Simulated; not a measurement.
**Thickness series of a Mo/SiC/Mo junction**

Wanted: T(E), the conductance and its decay constant for Mo/SiC/Mo. Both electrodes are Mo bcc(001); the barrier is SiC zinc blende(001) (C and C faces). In the first transport cell, after relaxation, the nearest pair of electrode and barrier is Mo–C at 2.11 Å, at a slant, at the lower face and Mo–C at 2.13 Å, at a slant, at the upper one. All share a net of side 3.097 Å, which strains the lower electrode by -1.7 % and the barrier by +0.0 %, against typed lattice constants near PBE's. The first steps treat the bulk electrodes alone.

Method: PBE DFT, plane waves, PAW files, in the first sound run; inputs show where later runs differ.

## Step 1: The starting structure

The structure is tetragonal, space group I4/mmm (No. 139). Conventional cell: a = 3.097 Å, b = 3.097 Å, c = 3.187 Å, α = 90.00°, β = 90.00°, γ = 90.00°. Mo has 8 Mo at 2.71 Å nearest.

## Step 2: The strained electrode

The electrode is held to the junction's net and relaxed along the normal; its spacing is used for the ideal lead layers.

File input.yaml:

```yaml
crystal:
  lattice:
    - [3.097, 0.0, 0.0]
    - [0.0, 3.097, 0.0]
    - [0.0, 0.0, 3.1871]
  atoms:
    - { symbol: Mo, position: [0.0, 0.0, 0.0] }
    - { symbol: Mo, position: [0.5, 0.5, 0.5] }
kpoints:
  mp_grid: { grid: [12, 12, 10] }
scf:
  occupations: { method: fermi_dirac, width: 0.1 }
  max_iter: 150
hamiltonian:
  xc: pbe
relax:
  f_tol: 0.01
  max_steps: 40
  cell: { fix: [a, b, angles] }
```

Command:

```console
$ dft run input.yaml --threads 4 --pin off --max-ram 12288MiB --backend cpu --events-out ev --progress --plain --runs-dir out
```

Numbers of over 12 decimals in the logs are rounded to 6 here.

What it wrote:

```text
Engine: dft, aarch64-unknown-linux-gnu
Pseudopotentials: kind: paw
Pseudopotential: Mo, paw, valence charge 14, recommended cutoff 420 eV (normal), Mo.paw
Functional definition: PBE
  parameter kappa = 0.804
  parameter beta = 0.066725
  exchange = pbe_x(kappa = kappa, mu = beta*pi^2/3)
  correlation = pbe_c(beta = beta)
Crystal: 2 atoms, lattice volume = 30.569 Å³
Basis set: ecut = 420 eV, 603 PW (Γ), exchange–correlation on 48×48×48 points (8 copies of the dense FFT grid, shifted against one another)
Bands: 18, of which v1, the nominal top of the filled ones, is band 14 counted from 1 (13 counted from 0)
Symmetry: 32 space group operations
Space group: I4/mmm (ITA 139), of the structure as read, at distance tolerance 3.1e-5 Å
k-points: 168 of 1440
Non-local potential: Mo, projectors of the file, l = 0: 3, l = 1: 2, l = 2: 2, l = 3: 1
PAW form: soft (Blöchl's): semilocal exchange-correlation on the pseudo side does not see the compensation charge
PAW one-centre angular grid: Mo, 590 points (default); XC on 64 Gauss nodes
Initial density: superposition of atomic densities (neutral atoms: chi_scale 0, normalization atom), corrected by the library's trained network
Initial wavefunctions: pseudopotential atomic-orbital guess
Functional: x = pbe(κ = 0.804, μ = 0.219515), c = pbe(β = 0.066725)
SCF iter   1: F=—  HF=-9912.021905 eV  |F-HF|=—  |Δ(HF+E_count)|=         —  Δρ=3.17e-3  dr2=1.34e-3  ethr=1.77e-3  ⟨swp⟩=5.1  Hψ=13403  notcnv=0
preconditioner: auto → none  [metal: Δε(μ)=0.003 eV  Ē_g=4.743 eV  σ=0.100 eV  W_gap=0.01  n_scr=6 (ndim 8)  ℏωp=23.3 eV  f_vac=0.000  D(μ)=1.16/eV (n_scr^D=6)  sad-step TF]
SCF iter   2: F=—  HF=-9912.021688 eV  |F-HF|=—  |Δ(HF+E_count)|=   2.18e-4  Δρ=1.89e-3  dr2=4.89e-4  ethr=4.78e-6  ⟨swp⟩=2.2  Hψ=5642  notcnv=0
SCF iter   3: F=—  HF=-9912.021668 eV  |F-HF|=—  |Δ(HF+E_count)|=   1.96e-5  Δρ=3.77e-4  dr2=3.23e-5  ethr=1.75e-6  ⟨swp⟩=1.1  Hψ=3192  notcnv=0
SCF iter   4: F=—  HF=-9912.021657 eV  |F-HF|=—  |Δ(HF+E_count)|=   1.12e-5  Δρ=1.33e-4  dr2=1.65e-6  ethr=1.15e-7  ⟨swp⟩=2.3  Hψ=5211  notcnv=0
SCF iter   5: F=—  HF=-9912.021658 eV  |F-HF|=—  |Δ(HF+E_count)|=   8.32e-7  Δρ=3.33e-5  dr2=2.27e-7  ethr=5.91e-9  ⟨swp⟩=2.0  Hψ=5395  notcnv=0
SCF iter   6: F=-9912.021658 eV  HF=-9912.021658 eV  |F-HF|=1.56e-8  |Δ(HF+E_count)|=   9.05e-8  Δρ=1.05e-5  dr2=1.85e-8  ethr=3.57e-10  ⟨swp⟩=4.0  Hψ=10321  notcnv=0
SCF 1 converged in 6 iterations: F = -9912.021658 eV  dr2 = 1.85e-8
  greatest PAW one-centre occupation: 0.998 electrons in one spin orbital (limit 2), on the Mo atom at site 1 (counted from 0), in its partial waves of l = 0
relax step   1: F+E_penalty+E_count = -9912.02165755 eV  Δ(F+E_penalty+E_count) = +0.000e0 eV  max|allowed force component| = 5.670e-30 eV/Å  Δτ_max = 0.0000 Å  P = +9.167 GPa  Ω = 30.569 Å³  fix = [a, b, alpha, beta, gamma]  reactions: a +12.322, b +12.322 GPa  (6 SCF iters, dr2 threshold 1.00e-7 eV, accepted)
Crystal: 2 atoms, lattice volume = 31.137 Å³
Basis set: ecut = 420 eV, 611 PW (Γ), exchange–correlation on 48×48×48 points (8 copies of the dense FFT grid, shifted against one another)
Initial density: handed on by an earlier stage of this run
Initial wavefunctions: those handed on with the density
iter 1 solved again at ethr=1.75e-6 eV; its pass at ethr=3.10e-3 eV (dr2=4.89e-4 eV) is discarded
SCF iter   1: F=—  HF=-9912.016169 eV  |F-HF|=—  |Δ(HF+E_count)|=         —  Δρ=2.24e-3  dr2=5.14e-4  ethr=1.75e-6  ⟨swp⟩=2.0  Hψ=19436  notcnv=0
preconditioner: auto → none  [metal: Δε(μ)=0.003 eV  Ē_g=4.634 eV  σ=0.100 eV  W_gap=0.01  n_scr=6 (ndim 8)  ℏωp=23.1 eV  f_vac=0.000  D(μ)=1.26/eV (n_scr^D=6)]
SCF iter   2: F=—  HF=-9912.016265 eV  |F-HF|=—  |Δ(HF+E_count)|=   9.63e-5  Δρ=1.13e-3  dr2=1.25e-4  ethr=1.75e-6  ⟨swp⟩=1.0  Hψ=3024  notcnv=0
SCF iter   3: F=—  HF=-9912.016306 eV  |F-HF|=—  |Δ(HF+E_count)|=   4.10e-5  Δρ=6.90e-5  dr2=1.31e-6  ethr=4.47e-7  ⟨swp⟩=1.0  Hψ=3024  notcnv=0
iter 4 did not close the SCF: its close was put off for the readings that it lacked (scf_convergence_deferred on its scf_iter line)
SCF iter   4: F=-9912.016305 eV  HF=-9912.016305 eV  |F-HF|=8.10e-9  |Δ(HF+E_count)|=   3.35e-7  Δρ=1.93e-5  dr2=2.69e-8  ethr=4.67e-9  ⟨swp⟩=2.0  Hψ=5240  notcnv=0
iter 5 did not close the SCF: its close was put off for the readings that it lacked (scf_convergence_deferred on its scf_iter line)
SCF iter   5: F=-9912.016305 eV  HF=-9912.016305 eV  |F-HF|=8.02e-10  |Δ(HF+E_count)|=   1.05e-8  Δρ=2.30e-6  dr2=1.02e-9  ethr=9.60e-11  ⟨swp⟩=2.5  Hψ=5424  notcnv=0
SCF iter   6: F=-9912.016305 eV  HF=-9912.016305 eV  |F-HF|=0.00e0  |Δ(HF+E_count)|=  3.97e-10  Δρ=2.03e-7  dr2=3.62e-12  ethr=3.65e-12  ⟨swp⟩=1.0  Hψ=9043  notcnv=0
SCF 2 converged in 6 iterations: F = -9912.016305 eV  dr2 = 3.62e-12
relax step   2: F+E_penalty+E_count = -9912.01630545 eV  Δ(F+E_penalty+E_count) = +5.352e-3 eV  max|allowed force component| = 3.205e-30 eV/Å  Δτ_max = 0.0000 Å  P = +4.097 GPa  Ω = 31.137 Å³  energy of the carried Pulay correction = -1.793e-4 eV  fix = [a, b, alpha, beta, gamma]  (6 SCF iters, dr2 threshold 2.00e-7 eV, rejected (line search))
Crystal: 2 atoms, lattice volume = 30.761 Å³
iter 1 solved again at ethr=8.91e-7 eV; its pass at ethr=3.10e-3 eV (dr2=2.49e-4 eV) is discarded
SCF iter   1: F=—  HF=-9912.023155 eV  |F-HF|=—  |Δ(HF+E_count)|=         —  Δρ=1.48e-3  dr2=2.19e-4  ethr=8.91e-7  ⟨swp⟩=2.4  Hψ=19200  notcnv=0
preconditioner: auto → none  [metal: Δε(μ)=0.044 eV  Ē_g=4.703 eV  σ=0.100 eV  W_gap=0.11  n_scr=6 (ndim 8)  ℏωp=23.2 eV  f_vac=0.000  D(μ)=1.19/eV (n_scr^D=6)]
SCF iter   2: F=—  HF=-9912.023196 eV  |F-HF|=—  |Δ(HF+E_count)|=   4.05e-5  Δρ=7.43e-4  dr2=5.31e-5  ethr=7.80e-7  ⟨swp⟩=1.0  Hψ=3024  notcnv=0
SCF iter   3: F=—  HF=-9912.023215 eV  |F-HF|=—  |Δ(HF+E_count)|=   1.87e-5  Δρ=4.57e-5  dr2=5.61e-7  ethr=1.90e-7  ⟨swp⟩=1.0  Hψ=3024  notcnv=0
SCF iter   4: F=—  HF=-9912.023215 eV  |F-HF|=—  |Δ(HF+E_count)|=   3.18e-7  Δρ=1.31e-5  dr2=1.20e-8  ethr=2.00e-9  ⟨swp⟩=2.0  Hψ=5167  notcnv=0
SCF iter   5: F=—  HF=-9912.023215 eV  |F-HF|=—  |Δ(HF+E_count)|=   4.25e-9  Δρ=1.68e-6  dr2=4.52e-10  ethr=4.27e-11  ⟨swp⟩=2.5  Hψ=5214  notcnv=0
SCF iter   6: F=-9912.023215 eV  HF=-9912.023215 eV  |F-HF|=0.00e0  |Δ(HF+E_count)|=  1.86e-10  Δρ=1.58e-7  dr2=1.95e-12  ethr=1.00e-12  ⟨swp⟩=5.9  Hψ=13747  notcnv=0
SCF 3 converged in 6 iterations: F = -9912.023215 eV  dr2 = 1.95e-12
relax step   3: F+E_penalty+E_count = -9912.02321502 eV  Δ(F+E_penalty+E_count) = -1.557e-3 eV  max|allowed force component| = 4.043e-30 eV/Å  Δτ_max = 0.0000 Å  P = +7.382 GPa  Ω = 30.761 Å³  energy of the carried Pulay correction = -6.116e-5 eV  fix = [a, b, alpha, beta, gamma]  reactions: a +11.143, b +11.143 GPa  (6 SCF iters, accepted)
[...]
relax step   4: F+E_penalty+E_count = -9912.02322177 eV  Δ(F+E_penalty+E_count) = -6.750e-6 eV  max|allowed force component| = 6.863e-29 eV/Å  Δτ_max = 0.0000 Å  P = +7.463 GPa  Ω = 30.752 Å³  energy of the carried Pulay correction = -5.834e-5 eV  fix = [a, b, alpha, beta, gamma]  reactions: a +11.196, b +11.196 GPa  (6 SCF iters, dr2 threshold 4.79e-8 eV, accepted)
Initial wavefunctions: pseudopotential atomic-orbital guess (no wavefunctions were taken with the density)
iter 1 solved again at ethr=5.11e-8 eV; its pass at ethr=3.10e-3 eV (dr2=1.43e-5 eV) is discarded
SCF iter   1: F=—  HF=-9912.023271 eV  |F-HF|=—  |Δ(HF+E_count)|=         —  Δρ=1.05e-4  dr2=8.33e-8  ethr=5.11e-8  ⟨swp⟩=3.2  Hψ=21665  notcnv=0
SCF iter   2: F=—  HF=-9912.023279 eV  |F-HF|=—  |Δ(HF+E_count)|=   7.74e-6  Δρ=5.23e-5  dr2=1.96e-8  ethr=2.97e-10  ⟨swp⟩=2.1  Hψ=4446  notcnv=0
SCF iter   3: F=—  HF=-9912.023280 eV  |F-HF|=—  |Δ(HF+E_count)|=   1.38e-6  Δρ=1.90e-6  dr2=3.35e-10  ethr=7.01e-11  ⟨swp⟩=1.0  Hψ=3025  notcnv=0
iter 4 did not close the SCF: its close was put off for the readings that it lacked (scf_convergence_deferred on its scf_iter line)
SCF iter   4: F=-9912.023280 eV  HF=-9912.023280 eV  |F-HF|=2.36e-11  |Δ(HF+E_count)|=   1.16e-9  Δρ=2.70e-7  dr2=2.52e-12  ethr=1.19e-12  ⟨swp⟩=2.0  Hψ=5062  notcnv=0
iter 5 did not close the SCF: its close was put off for the readings that it lacked (scf_convergence_deferred on its scf_iter line)
SCF iter   5: F=-9912.023280 eV  HF=-9912.023280 eV  |F-HF|=1.82e-12  |Δ(HF+E_count)|=  2.18e-11  Δρ=3.94e-8  dr2=1.20e-13  ethr=1.00e-12  ⟨swp⟩=1.0  Hψ=3024  notcnv=0
iter 6 did not close the SCF: its close was put off for the readings that it lacked (scf_convergence_deferred on its scf_iter line)
SCF iter   6: F=-9912.023280 eV  HF=-9912.023280 eV  |F-HF|=5.46e-12  |Δ(HF+E_count)|=    0.00e0  Δρ=3.13e-9  dr2=7.37e-16  ethr=1.00e-12  ⟨swp⟩=1.0  Hψ=3024  notcnv=0
iter 7 did not close the SCF: its close was put off for the readings that it lacked (scf_convergence_deferred on its scf_iter line)
SCF iter   7: F=-9912.023280 eV  HF=-9912.023280 eV  |F-HF|=1.82e-12  |Δ(HF+E_count)|=  1.82e-12  Δρ=5.23e-10  dr2=3.64e-17  ethr=1.00e-12  ⟨swp⟩=1.0  Hψ=3024  notcnv=0
SCF iter   8: F=-9912.023280 eV  HF=-9912.023280 eV  |F-HF|=1.82e-12  |Δ(HF+E_count)|=  1.82e-12  Δρ=1.71e-10  dr2=2.91e-18  ethr=1.00e-12  ⟨swp⟩=1.0  Hψ=6735  notcnv=0
SCF 5 converged in 8 iterations: F = -9912.023280 eV  dr2 = 2.91e-18
relax step   5: F+E_penalty+E_count = -9912.02328040 eV  Δ(F+E_penalty+E_count) = -5.863e-5 eV  max|allowed force component| = 8.283e-30 eV/Å  Δτ_max = 0.0000 Å  P = +7.462 GPa  Ω = 30.752 Å³  fix = [a, b, alpha, beta, gamma]  reactions: a +11.195, b +11.195 GPa  stress off target by 4.64e-3 GPa on what of the cell is left free  SCF on the basis re-selected at this cell (its energy is not comparable with the rows above)  (8 SCF iters)
basis re-selected at this cell: Δ(F+E_penalty+E_count) = -5.863e-5 eV, ΔP = -0.001 GPa vs the last step (what re-selecting the basis moved, of the pressure what is left beyond the Pulay correction that the steps carried, after the strain that the cell walked since its last selection, with what the two solves' SCF thresholds leave and, on support functions, any second-order correction that the steps lacked; it is no m [...]
SCF converged after 8 iterations
Free energy (F): -9912.023280 eV
Harris-Foulkes:  -9912.023280 eV  (|F-HF|=1.82e-12)
Internal energy: -9911.982744 eV  (E = F + TS)
E sigma→0 (E₀):  -9912.003012 eV
Entropy (-TS):   -0.040536 eV (-20.268 meV/atom)
Fermi energy:    21.520912 eV
--- Per-component energies (eV) ---
  E_band       = -98.693931
  E_kinetic    = 883.701799
  E_local      = -1544.150316  (includes V_loc(G=0)·N_el)
  E_nonlocal   = 285.474312
  E_hartree    = 511.716672
  E_xc         = -367.788551
  E_vxc        = -459.117419  (∫ρ·V_xc dr)
  E_paw        = -6402.622916  (= ΣΔE_a)
  E_vpaw       = -288.035739  (= ΣTr[D̂ρ^β])
  E_aug_tail   = 0.000089  (compensation charges beyond the density's cutoff)
  E_ewald      = -3278.313833
  E_smearing   = -0.040536  (= −TS)
  E_closure    = -0.000000  (closes the sum)
  Σ components = -9912.023280   (vs F -9912.023280, Δ=0.00e0)
--- Forces (eV/Å), atoms counted from 1 ---
  atom   1  Mo    -0.00000000    -0.00000000     0.00000000
  atom   2  Mo    -0.00000000    -0.00000000     0.00000000
  max |Σ_I F_I| component: 9.23e-29 eV/Å
--- Stress (GPa, compression-positive) ---
       11.195114      -0.000000       0.000000
       -0.000000      11.195114       0.000000
        0.000000       0.000000      -0.004636
  P = ⅓ Tr σ = 7.4619 GPa (74.619 kbar)
--- Band table (eV; the first three rows and the last of 168) ---
  k-point 0: bands = [... 10 lower, 15.9994, 19.9978, 19.9978, 20.3936, 22.9341, 23.4439, 25.5049, 25.6297]
  k-point 1: bands = [... 10 lower, 16.1129, 20.0067, 20.0067, 20.4868, 22.6416, 23.5145, 25.0621, 25.0621]
  k-point 2: bands = [... 10 lower, 16.5828, 20.0570, 20.0570, 20.7632, 21.8708, 23.7040, 23.9241, 23.9241]
  k-point 167: bands = [... 10 lower, 18.9205, 18.9205, 18.9205, 18.9205, 23.8597, 23.8597, 24.1613, 24.1613]
--- Relaxed structure (4 steps of the walk, 3 accepted, 1 SCFs on fresh bases) ---
  F+E_penalty+E_count = -9912.02328040 eV   max|allowed force component| = 8.283e-30 eV/Å   (the final SCF, on the basis selected at the relaxed cell)
  cell:  # Å, volume = 30.7523 Å³
    - [3.097, 0, 0.0]
    - [0, 3.097, 0.0]
    - [0.0, 0.0, 3.206239]
  atoms:
    - { symbol: Mo, position: [0.0, 0.0, 0.0] }
    - { symbol: Mo, position: [0.500000, 0.500000, 0.5] }
```

Run time: 4.7 s. Hardware: 4 threads of Arm Neoverse V2, shared host; peak memory 0.38 GiB; 18 s of CPU time.

Step by step:

| step | energy less that of the first step (eV) | largest force component (eV/Å) | pressure (GPa) | volume (Å³) |
| --- | --- | --- | --- | --- |
| 1 | 0.0000 | 0.0000 | 9.17 | 30.57 |
| 2 | 0.0054 | 0.0000 | 4.10 | 31.14 |
| 3 | -0.0016 | 0.0000 | 7.38 | 30.76 |
| 4 | -0.0016 | 0.0000 | 7.46 | 30.75 |
| 5* | -0.0016 | 0.0000 | 7.46 | 30.75 |

Relaxation steps marked * repeat the geometry before them on a plane-wave basis chosen anew for their cell, so energy and pressure can jump there. Relaxation step 2 was tried and not accepted.

The run keeps the 32 symmetry operations that it works with, so distortions that break them were not tested.

```
conventional cell, symmetrised  before  after  change
                         a (Å)   3.097  3.097  +0.0 %
                         b (Å)   3.097  3.097  +0.0 %
                         c (Å)   3.187  3.206  +0.6 %
              volume (Å³/atom)   15.28  15.38  +0.6 %
```

Final coordinates:

```
Mo
1.0
     3.09700    0.00000    0.00000
     0.00000    3.09700    0.00000
     0.00000    0.00000    3.20624
Mo
2
Cartesian
  0.0000 0.0000 0.0000
  1.5485 1.5485 1.6031
```

This step gave:

```yaml
free_energy: -9912.0233 eV
fermi_energy: 21.52 eV
pressure: 7.462 GPa
```

The cell grew by 0.6 % in volume.

(Part 1 of 7 ends here.)

[Logs are printed without paths, hosts, clocks, repeated set-up lines and the standing remarks that a program may print on its own settings, such as how far it seeks lower states.]

[Hosts, paths, dates, database ids (printed as entryN), source tags and the programs' standing remarks are cut or masked in the printed files.]
